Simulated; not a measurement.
# AgHPt (built on the sites of a database entry of LiHPd), mode at Γ of 461.6i cm⁻¹, pattern of space group no. 25: energy from the parent against largest atomic shift, fitted and tested on a withheld row

System: AgHPt (built on the sites of a database entry of LiHPd), mode at Γ of 461.6i cm⁻¹, pattern of space group no. 25, 1 Ag, 1 H and 1 Pt in the cell. Cell as run: a = 2.791, b = 2.791, c = 4.576 Å, angles 90.0, 90.0, 90.0°, 3 atoms. From the study “AgHPt (built on the sites of a database entry of LiHPd): following an unstable mode”.

Method: DFT r2SCAN, scalar-relativistic, plane waves, PAW. Settings shared by all rows: cutoff 500 eV, Methfessel-Paxton occupations, smearing width 0.2 eV. Each path keeps the symmetry of its pattern, so a lower phase may lie along a pattern not tried. Spin-orbit coupling is left out, which can matter for the heavy elements here. The starting cell was built on a prototype and not taken from a measurement, so the phase need not exist.

Computed values, one withheld:

```csv
largest atomic shift (Å),energy from the parent (meV/atom)
0,0.00
0.04,-0.21
0.08,-0.80
0.14,-2.17
0.22,-3.92
0.32,-3.02
0.45,?
```

**Question.** Choose a law, fit it, and give the withheld energy from the parent (largest atomic shift = 0.45 Å).

**Law.** Measured from the parent, where it is zero, the energy is expanded in even powers of the amplitude, as for a mode whose two signs are alike. In symbols, E = c2 u² + c4 u⁴ + c6 u⁶, with energy from the parent in meV/atom.

**Fit.** Least squares on 5 rows gives c2 = -131.905, c4 = 1098.47 and c6 = -960.365.

```csv
largest atomic shift (Å),computed,fit,computed − fit
0.04,-0.21,-0.208,-0.002
0.08,-0.80,-0.799,-0.001
0.14,-2.17,-2.171,0.001
0.22,-3.92,-3.920,0.000
0.32,-3.02,-3.020,0.000
```

The quadratic term is negative, so the parent is unstable along this mode; the fit's minimum lies at u = 0.256 Å, 4.2 meV/atom down.

**Prediction.** At largest atomic shift = 0.45 Å the law predicts 10.359 meV/atom. The computed value is 10.65 meV/atom, 0.291 above the prediction (2.8 % of it). The row lies beyond the fitted rows, so this is an extrapolation.

So the prediction fails: the law follows the fitted rows but not this one.

Measured cost of this study's runs, whether or not they are used above (r2SCAN, AgHPt, 3 atoms, cutoff 500 eV), all on 8 threads of Arm Neoverse V2, shared host:

| run | k-mesh | runs | wall time |
| --- | --- | --- | --- |
| SCF | 6×6×4 | 1 | 0.77 s |
| cell relaxation | 14×14×10 | 1 | 21 s |
| cell relaxation | 16×16×12 | 1 | 17 s |
| DFPT phonons | 16×16×12 | 1 | 4.3 min |
| SCF | 16×16×12 | 8 | 3.7 to 13 s each |

[Logs are printed without paths, hosts, clocks, repeated set-up lines and the standing remarks that a program may print on its own settings, such as how far it seeks lower states.]

[Hosts, paths, dates, database ids (printed as entryN), source tags and the programs' standing remarks are cut or masked in the printed files.]
